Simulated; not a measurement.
# SnS2 monolayer (1T): optical mode 5 A1g to Ag against strain, fitted and tested on a withheld row

System: SnS2 monolayer (1T), 1 Sn and 2 S in the cell.

Method: DFT PBE, scalar-relativistic, plane waves, PAW; PAW set soft_1. Settings shared by all rows: cutoff 420 eV. The width is clamped, so the contraction across the strain that a free sheet shows is left out. These are harmonic frequencies at zero temperature: anharmonic shifts, linewidths and thermal expansion are left out. Spin-orbit coupling is left out, which can matter for the heavy elements here. The starting cell was built on a prototype and not taken from a measurement. Only the zone centre was solved, so an instability at another wavevector cannot show here. In a sheet the LO-TO splitting vanishes at the zone centre, so no such term is missing here.

Optical modes are counted from below at rest and tracked from member to member by their patterns, and modes that stay within 0.3 cm⁻¹ of each other stand once; the cell is clamped and the atoms are relaxed.

The table, with one value held back:

| strain (%) | optical mode 5 A1g to Ag (cm⁻¹) |
| --- | --- |
| -3 | 303.74 |
| -2 | 300.85 |
| -1 | 297.92 |
| 0 | 294.95 |
| 1 | 291.96 |
| 2 | ? |
| 3 | 285.94 |
| 4 | 282.96 |
| 5 | 280.04 |

**Question.** Choose a law, fit it, and give the withheld optical mode 5 A1g to Ag (strain = 2 %).

**Law.** A mode that keeps its pattern shifts smoothly with strain, linearly at first; a cubic holds the slope and its change. In symbols, ω = c0 + c1 x + c2 x² + c3 x³, x in %, with optical mode 5 A1g to Ag in cm⁻¹.

**Fit.** Least squares on 8 rows gives c0 = 294.949, c1 = -2.9899, c2 = -0.012229 and c3 = 0.00273.

| strain (%) | computed | fit | computed − fit |
| --- | --- | --- | --- |
| -3 | 303.74 | 303.735 | 0.005 |
| -2 | 300.85 | 300.858 | -0.008 |
| -1 | 297.92 | 297.924 | -0.004 |
| 0 | 294.95 | 294.949 | 0.001 |
| 1 | 291.96 | 291.950 | 0.010 |
| 3 | 285.94 | 285.943 | -0.003 |
| 4 | 282.96 | 282.968 | -0.008 |
| 5 | 280.04 | 280.035 | 0.005 |

At zero strain the mode shifts by -2.99 cm⁻¹, or -1.01 %, for each percent of strain.

**Prediction.** At strain = 2 % the law predicts 288.942 cm⁻¹. The computed value is 288.95 cm⁻¹, 0.008 above the prediction (under 0.1 % of it). The row lies between fitted rows, so this is an interpolation. The miss is about equal to the rms residual of the fit, 0.006.

Measured cost of this study's runs, whether or not they are used above (PBE, SnS2, 3 atoms, cutoff 420 eV), all on 4 threads of Arm Neoverse V2, shared host:

| run | k-mesh | runs | wall time |
| --- | --- | --- | --- |
| cell relaxation | 6×6×1 | 1 | 5.2 s |
| cell relaxation | 9×9×1 | 2 | 4.7 to 6.3 s each |
| DFPT phonons | 9×9×1 | 9 | 28 to 36 s each |
| relaxation of atoms | 9×9×1 | 8 | 8.3 to 11 s each |

[Hosts, paths, dates, database ids (printed as entryN), source tags and the programs' standing remarks are cut or masked in the printed files.]
